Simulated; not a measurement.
**Quasiparticle gap of CsH (rocksalt (001) film, 5 layers)**

Wanted: the gap of CsH (rocksalt (001) film, 5 layers) with a many-body correction, and the time that it takes.

Calculated with an electronic-structure code; LDA, then G0W0 on it, plane waves, PAW.

Report form: the programs' logs are mostly left out.

**1. The structure**

The cell holds 10 atoms: 5 Cs and 5 H. Cell: a = 4.509 Å, b = 4.509 Å, c = 52.700 Å, α = 90.0°, β = 90.0°, γ = 90.0°. It derives from CsH. Vacuum lies along c.

The start is a generated structure, not a measured one. Spin-orbit coupling is left out unless a step names it. The default PAW set here is soft_2. Its files were made with PBE. The Coulomb interaction is cut off across the vacuum.

**2. Relaxation**

The structure is relaxed first.

This step: DFT, LDA, plane waves, PAW.

Input file input.yaml:

```yaml
crystal:
  lattice:
    - [4.5085128368, 0.0, 0.0]
    - [0.0, 4.5085128368, 0.0]
    - [0.0, 0.0, 52.7]
  atoms:
    - { symbol: Cs, position: [0.0, 0.0, 0.3790132827] }
    - { symbol: H, position: [0.5, 0.5, 0.3790132827] }
    - { symbol: Cs, position: [0.5, 0.5, 0.4395066413] }
    - { symbol: H, position: [0.0, 0.0, 0.4395066413] }
    - { symbol: Cs, position: [0.0, 0.0, 0.5] }
    - { symbol: H, position: [0.5, 0.5, 0.5] }
    - { symbol: Cs, position: [0.5, 0.5, 0.5604933587] }
    - { symbol: H, position: [0.0, 0.0, 0.5604933587] }
    - { symbol: Cs, position: [0.0, 0.0, 0.6209867173] }
    - { symbol: H, position: [0.5, 0.5, 0.6209867173] }
  periodic: [true, true, false]
kpoints:
  mp_grid: { grid: [6, 6, 1] }
hamiltonian:
  xc: lda
scf:
  occupations: { method: fermi_dirac, width: 0.02 }
relax:
  f_tol: 0.02
  max_steps: 100
output:
  write_density: true
  write_potential: true
  elf: true
  volumetric_format: npy
```

Run with:

```bash
$ dft run input.yaml --threads 4 --pin off --max-ram 17510MiB --backend cpu --events-out ev --progress --plain --runs-dir out
```

Wall time 33 s (4 threads of Arm Neoverse V2, shared host); peak memory 1.5 GiB; 2.1 min of CPU time.

Relaxation path:

| step | energy less that of the first step (eV) | largest force component (eV/Å) |
| --- | --- | --- |
| 1 | 0.0000 | 0.1228 |
| 2 | -0.0488 | 0.0718 |
| 3 | -0.0643 | 0.0544 |
| 4 | -0.0698 | 0.0229 |
| 5 | -0.0706 | 0.0030 |

Forces are held to the 16 operations that the run works with; a distortion that breaks them can't arise in this run.

The atoms that moved most (Å):

| atom | dx | dy | dz | length |
| --- | --- | --- | --- | --- |
| H10 | 0.000 | 0.000 | -0.381 | 0.381 |
| H2 | 0.000 | 0.000 | 0.381 | 0.381 |
| Cs9 | 0.000 | 0.000 | -0.323 | 0.323 |
| Cs1 | 0.000 | 0.000 | 0.323 | 0.323 |
| Cs3 | 0.000 | 0.000 | 0.166 | 0.166 |
| Cs7 | 0.000 | 0.000 | -0.166 | 0.166 |
| H4 | 0.000 | 0.000 | 0.128 | 0.128 |
| H8 | 0.000 | 0.000 | -0.128 | 0.128 |

Final coordinates:

```cif
data_structure
_symmetry_space_group_name_H-M 'P 1'
_symmetry_Int_Tables_number 1
_cell_length_a 4.5085
_cell_length_b 4.5085
_cell_length_c 52.7000
_cell_angle_alpha 90.000
_cell_angle_beta 90.000
_cell_angle_gamma 90.000
_cell_volume 1071.22
loop_
_atom_site_label
_atom_site_type_symbol
_atom_site_fract_x
_atom_site_fract_y
_atom_site_fract_z
_atom_site_occupancy
Cs1 Cs 0.00000 0.00000 0.38514 1
H2 H 0.50000 0.50000 0.38624 1
Cs3 Cs 0.50000 0.50000 0.44266 1
H4 H 0.00000 0.00000 0.44194 1
Cs5 Cs 0.00000 0.00000 0.50000 1
H6 H 0.50000 0.50000 0.50000 1
Cs7 Cs 0.50000 0.50000 0.55734 1
H8 H 0.00000 0.00000 0.55806 1
Cs9 Cs 0.00000 0.00000 0.61486 1
H10 H 0.50000 0.50000 0.61376 1
```

The program's warnings for this run: xc potential rough in thin density.

**3. The LDA band structure**

Levels along a band path and on the mesh show where this functional puts the band edges.

The cell differs from the one that the last finished run ended in (c 52.700 → 47.400 Å).

Input file input.yaml:

```yaml
crystal:
  lattice:
    - [4.5085128368, 0.0, 0.0]
    - [0.0, 4.5085128368, 0.0]
    - [0.0, 0.0, 47.4]
  atoms:
    - { symbol: Cs, position: [0.0, 0.0, 0.3722986079] }
    - { symbol: H, position: [0.5, 0.5, 0.3735148479] }
    - { symbol: Cs, position: [0.5, 0.5, 0.4362516392] }
    - { symbol: H, position: [0.0, 0.0, 0.4354455591] }
    - { symbol: Cs, position: [0.0, 0.0, 0.5] }
    - { symbol: H, position: [0.5, 0.5, 0.5] }
    - { symbol: Cs, position: [0.5, 0.5, 0.5637483608] }
    - { symbol: H, position: [0.0, 0.0, 0.5645544409] }
    - { symbol: Cs, position: [0.0, 0.0, 0.6277013921] }
    - { symbol: H, position: [0.5, 0.5, 0.6264851521] }
  periodic: [true, true, false]
kpoints:
  mp_grid: { grid: [4, 4, 1] }
  band_path:
    path: [[0, 0, 0], [0.5, 0, 0], [0.5, 0.5, 0], [0, 0.5, 0], [0, 0, 0]]
    npoints: 10
hamiltonian:
  xc: lda
scf:
  occupations: { method: fermi_dirac, width: 0.02 }
  n_extra_bands: 7
output:
  eigenvalues: true
  forces: true
  stress: true
  write_density: true
  write_potential: true
  elf: true
  volumetric_format: npy
```

Wall time 17 s (4 threads); peak memory 1.4 GiB.

Numbers from this step:

| Item | Value |
| --- | --- |
| filled bands | 25 |
| gap | 1.957 eV |
| valence top at | X |
| conduction bottom at | X |
| least direct gap | 1.957 eV |
| cell height | 47.40 Å |
| thickness between outer atoms | 12.11 Å |
| ionisation potential (top face) | 3.314 eV |
| electron affinity (top face) | 1.357 eV |

Over mesh and path the gap is 1.957 eV, direct, at k = (0.500, 0.000, 0.000). The program's warnings for this run: xc potential rough in thin density.

Electronic bands along the path, in eV, zero at the top of the highest nominally filled band:

| point | band 22 | band 23 | band 24 | band 25 | band 26 | band 27 | band 28 | band 29 |
| --- | --- | --- | --- | --- | --- | --- | --- | --- |
| Γ | -1.46 | -1.34 | -1.10 | -1.08 | 2.58 | 2.58 | 2.69 | 3.05 |
| halfway | -0.94 | -0.94 | -0.66 | -0.60 | 2.62 | 2.69 | 2.85 | 3.12 |
| X | -0.56 | -0.29 | -0.16 | 0.00 | 1.96 | 1.99 | 2.44 | 2.48 |
| halfway | -0.95 | -0.68 | -0.56 | -0.40 | 2.74 | 2.78 | 3.06 | 3.11 |
| S | -1.30 | -1.01 | -0.90 | -0.74 | 2.89 | 2.89 | 3.30 | 3.30 |
| halfway | -0.95 | -0.68 | -0.56 | -0.40 | 2.74 | 2.78 | 3.06 | 3.11 |
| Y | -0.56 | -0.29 | -0.16 | 0.00 | 1.96 | 1.99 | 2.44 | 2.48 |
| halfway | -0.94 | -0.94 | -0.66 | -0.60 | 2.62 | 2.69 | 2.85 | 3.12 |
| Γ | -1.46 | -1.34 | -1.10 | -1.08 | 2.58 | 2.58 | 2.69 | 3.05 |

Electrostatic potential energy in the ca plane at fractional y = 0.000, with atoms of Cs and H within 0.2 Å of it. With pseudopotentials it is smooth inside the atoms' cores, unlike the true potential.

Ten even steps from '0' (-29 eV) to '9' (1 eV), each cell a mean:
```
99999999999999999874001005899725999720110169
99999999999999999986200027899999999851000479
99999999999999999988643468999999999875335789
99999999999999999998887889999999999988778899
99999999999999999999999999999999999999999999
99999999999999999999999999999999999999999999
99999999999999999999999999999999999999999999
99999999999999999999888899999999999998888999
99999999999999999998766678999999999987667889
99999999999999999987410147999999999863002689
99999999999999999885000016899978999730000279
99999999999999999873011004899503999610110169
```
Columns run along c (16.0 Å, from fractional 0.20 to 0.54 of the cell; values clipped at the 3rd and 97th percentile), rows up along a (4.5 Å). Atoms in or near the plane, at fractional coordinates: Cs at (0.37, 0.00), H at (0.44, 0.00), Cs at (0.50, 0.00).

Valence density in the ca plane at fractional y = 0.000, with atoms of Cs and H within 0.2 Å of it. It is the smooth field of the valence electrons, not physical close to the nuclei.

Ten even steps from '0' (0.0 e/Å³) to '9' (1.2 e/Å³), each cell a mean:
```
00000000000000000014863783101364100268448620
00000000000000000002688852000121000137997410
00000000000000000001245420000000000013553100
00000000000000000000011100000000000000111000
00000000000000000000000000000000000000000000
00000000000000000000000000000000000000000000
00000000000000000000000000000000000000000000
00000000000000000000000000000000000000000000
00000000000000000000123210000000000001222100
00000000000000000001478641000111000025775310
00000000000000000013886873001232100158778520
00000000000000000015840584101496200268217720
```
Columns run along c (16.0 Å, from fractional 0.20 to 0.54 of the cell), rows up along a (4.5 Å). Atoms in or near the plane, at fractional coordinates: Cs at (0.37, 0.00), H at (0.44, 0.00), Cs at (0.50, 0.00).

**4. G0W0 on the 4×4×1 mesh**

G0W0 replaces the xc potential by a self-energy built once from the orbitals of the start. Levels are corrected in the window of bands that the input names, at points of the mesh.

This step: G0W0 on LDA, plane waves, PAW.

input.yaml, the sections that differ from step 3:

```yaml
kpoints:
  mp_grid: { grid: [4, 4, 1] }
scf:
  occupations: { method: fixed }
  convergence: { dr2_threshold: 1.0e-10 }
gw:
  n_empty_bands: 660
  ecut_chi: 45.0
  qp_bands: [v3, c3]
  qp_kpoints: band_edges
  screening: { model: contour_deformation }
# crystal, hamiltonian: as in step 3
# output: removed
```

Run time: 7.2 min. Hardware: 4 threads; peak memory 8.9 GiB; 27 min of CPU time.

Numbers from this step:

```
bands summed                                    : 685
plane waves in the screening matrix             : 703
q-points in the mesh                            : 16
G0W0 gap over the corrected points              : 4.173 eV
k of the valence top                            : 0, -0.5, 0
k of the conduction bottom                      : 0, -0.5, 0
starting gap on the mesh                        : 1.957 eV
Z at the valence top                            : 0.7467
Z at the conduction bottom                      : 0.8177
least direct G0W0 gap over the corrected points : 4.173 eV
```

Over all 6 irreducible mesh points the G0W0 gap is 4.173 eV, direct, at k = (0.000, -0.500, 0.000). The LDA gap of this run on the mesh is 1.957 eV. The two states that bound the G0W0 gap lie that far apart at the start, so the correction of the gap is 4.173 − 1.957 = +2.216 eV.

Labels follow the order of the start: v1 is the top filled band, c1 the lowest empty one; levels that stay degenerate share a row, the window can cut a multiplet, doubted levels are not marked in this list, bands outside the window were not corrected, and the list may be a part of the corrected levels. Levels before and after the correction, in eV, zero at the valence-band top of each column:

|  | conduction bottom | valence top |
| --- | --- | --- |
| Kohn-Sham | 1.96 | 0.00 |
| G0W0 | 4.17 | 0.00 |

|  | level | occupation | energy (eV) |
| --- | --- | --- | --- |
| Kohn-Sham | (0 -0.5 0) v3 | 2 | -0.290 |
| Kohn-Sham | (0 -0.5 0) v2 | 2 | -0.165 |
| Kohn-Sham | (0 -0.5 0) v1 | 2 | 0.000 |
| Kohn-Sham | (0 -0.5 0) c1 | 0 | 1.957 |
| Kohn-Sham | (0 -0.5 0) c2 | 0 | 1.986 |
| Kohn-Sham | (0 -0.5 0) c3 | 0 | 2.437 |
| G0W0 | (0 -0.5 0) v3 | 2 | -0.246 |
| G0W0 | (0 -0.5 0) v2 | 2 | -0.192 |
| G0W0 | (0 -0.5 0) v1 | 2 | 0.000 |
| G0W0 | (0 -0.5 0) c1 | 0 | 4.173 |
| G0W0 | (0 -0.5 0) c2 | 0 | 4.187 |
| G0W0 | (0 -0.5 0) c3 | 0 | 4.676 |

The parts of the quasiparticle energy for the two states that bound the G0W0 gap, in eV on the run's own scale (QP = start + Σx + Σc − Vxc, with Σc at the quasiparticle energy):

| edge | k | band | start | Σx | Σc | Vxc | Z | QP |
| --- | --- | --- | --- | --- | --- | --- | --- | --- |
| valence top | (0.000, -0.500, 0.000) | 25 | −3.314 | −13.884 | 2.041 | −10.711 | 0.747 | −4.445 |
| conduction bottom | (0.000, -0.500, 0.000) | 26 | −1.357 | −3.701 | −3.019 | −7.805 | 0.818 | −0.273 |

**5. Spin-orbit coupling**

This run has two-component orbitals with spin-orbit coupling.

This step: DFT, LDA with spin-orbit coupling, plane waves, PAW.

input.yaml, the sections that differ from step 4:

```yaml
kpoints:
  mp_grid: { grid: [4, 4, 1] }
  band_path:
    path: [[0.0, 0.0, 0.0], [0.5, 0.0, 0.0], [0.5, 0.5, 0.0], [0.0, 0.5, 0.0]]
    npoints: 1
scf:
  occupations: { method: fixed }
  n_extra_bands: 14
magnetization:
  noncollinear: true
  spin_orbit: true
output:
  eigenvalues: true
  forces: true
  stress: true
  write_density: true
  write_potential: true
  elf: true
  volumetric_format: npy
# crystal, hamiltonian: as in step 4
# gw: removed
```

Run time: 66 s. Hardware: 4 threads; peak memory 3.6 GiB; 4.3 min of CPU time.

This step gave:

```yaml
gap: 1.958 eV
valence_top_at: X
conduction_bottom_at: X
least_direct_gap: 1.958 eV
cell_height: 47.40 Å
thickness_between_outer_atoms: 12.11 Å
ionisation_potential_top_face: 3.315 eV
electron_affinity_top_face: 1.357 eV
```

Over mesh and listed points the gap is 1.958 eV, direct, at k = (0.500, 0.000, 0.000). LDA+SOC against LDA: 1.958 − 1.957 = +0.001 eV, with the same mesh, set of files (read in its fully relativistic form for the spin-orbit run) and cutoff, and both edges at the same k points. The spin-orbit run sees mesh and listed points alone, so its gap is an upper bound: the coupling can move an edge off these points, and the change over the zone, its sign included where it is small, is not known. The program's warnings for this run: xc potential rough in thin density.

**6. The runs together**

Each gap is the least one over the points named; times are wall times on shared hosts, not benchmarks. A G0W0 time includes the run's own self-consistent start. Runs with listed points see these and the mesh alone, so an edge that moves elsewhere is missed. Rows marked * are further runs, not shown as steps, whose inputs differ from the G0W0 step on the same start in the columns given; solver thresholds can differ too. Symmetry makes (0.500, 0.000, 0.000) and (0.000, -0.500, 0.000) one point.

| level | mesh | files, cutoff | bands summed, screening | points | gap (eV) | valence top | conduction bottom | least direct gap (eV) | time |
| --- | --- | --- | --- | --- | --- | --- | --- | --- | --- |
| LDA | 4×4×1 | soft_2 PAW, 420 eV | - | mesh and path | 1.957 | (0.500, 0.000, 0.000) | (0.500, 0.000, 0.000) | 1.957 | 17 s |
| LDA+SOC | 4×4×1 | soft_2 PAW, 420 eV | - | mesh and listed points | 1.958 | (0.500, 0.000, 0.000) | (0.500, 0.000, 0.000) | 1.958 | 66 s |
| G0W0@LDA* | 4×4×1 | soft_2 PAW, 420 eV | 298, 25 eV | all 6 irreducible mesh points | 4.107 | (0.000, -0.500, 0.000) | (0.000, -0.500, 0.000) | 4.107 | 1.9 min |
| G0W0@LDA | 4×4×1 | soft_2 PAW, 420 eV | 685, 45 eV | all 6 irreducible mesh points | 4.173 | (0.000, -0.500, 0.000) | (0.000, -0.500, 0.000) | 4.173 | 7.2 min |

**7. Outcome**

- LDA gap over mesh and path: 1.957 eV, direct, at k = (0.500, 0.000, 0.000)
- G0W0@LDA gap over all 6 irreducible mesh points: 4.173 eV, direct, at k = (0.000, -0.500, 0.000)
- LDA+SOC gap over mesh and listed points: 1.958 eV
- GW settings: 4×4×1 mesh, 660 empty bands, screening to 45 eV
- known limits: finite bands, screening cutoff and k mesh; no spin-orbit coupling in G0W0; screening cutoff under 40 eV in some runs

What this shows: Over all 6 irreducible mesh points the G0W0 gap is 4.173 eV, direct, at k = (0.000, -0.500, 0.000). The LDA gap of this run on the mesh is 1.957 eV. The two states that bound the G0W0 gap lie that far apart at the start, so the correction of the gap is 4.173 − 1.957 = +2.216 eV. The valence state moves by −4.445 − (−3.314) = −1.131 eV and the conduction state by −0.273 − (−1.357) = +1.084 eV, on the run's own scale; with 298 bands the edge states move by −0.962 and +1.188 eV, so the split between the edges depends on the bands and cutoff. Both edges that LDA shows over mesh and path lie at k points where levels were corrected. Levels at other points were not corrected, so a lower G0W0 gap elsewhere in the zone is not ruled out. From 298 bands and 25 eV to 685 bands and 45 eV the gap moves by 4.173 − 4.107 = +0.066 eV; bands and screening cutoff rise together, so their parts are not told apart. Two runs can't test a law of convergence, so the limit is not known. LDA+SOC against LDA: 1.958 − 1.957 = +0.001 eV, with the same mesh, set of files (read in its fully relativistic form for the spin-orbit run) and cutoff, and both edges at the same k points. The spin-orbit run sees mesh and listed points alone, so its gap is an upper bound: the coupling can move an edge off these points, and the change over the zone, its sign included where it is small, is not known. What spin-orbit coupling does to the G0W0 levels was not computed, so no sum with the G0W0 gap is formed. The G0W0 runs are scalar-relativistic. No pair of G0W0 runs that differ in the mesh alone is shown (4×4×1 is a supercell whose nearest images lie 18 Å apart), so the error from the mesh is not known here. G0W0 is shown with one set of atomic data (soft_2 PAW), so the error from the files is not known here. A screening cutoff under 40 eV is crude: G0W0@LDA with 298 bands at 25 eV.

[Paths, hosts, dates, memory and timing lines, banners, echoed tables and standing remarks are left out of the program output.]

[Logs are printed without paths, hosts, clocks, repeated set-up lines and the standing remarks that a program may print on its own settings, such as how far it seeks lower states.]

[Runs of the session that timed out or met a known fault of the program may be left out.]

[Cells called generated may have been cut or substituted from an entry of the Crystallography Open Database or the Materials Project.]

[Hosts, paths, dates, database ids (printed as entryN), source tags and the programs' standing remarks are cut or masked in the printed files.]
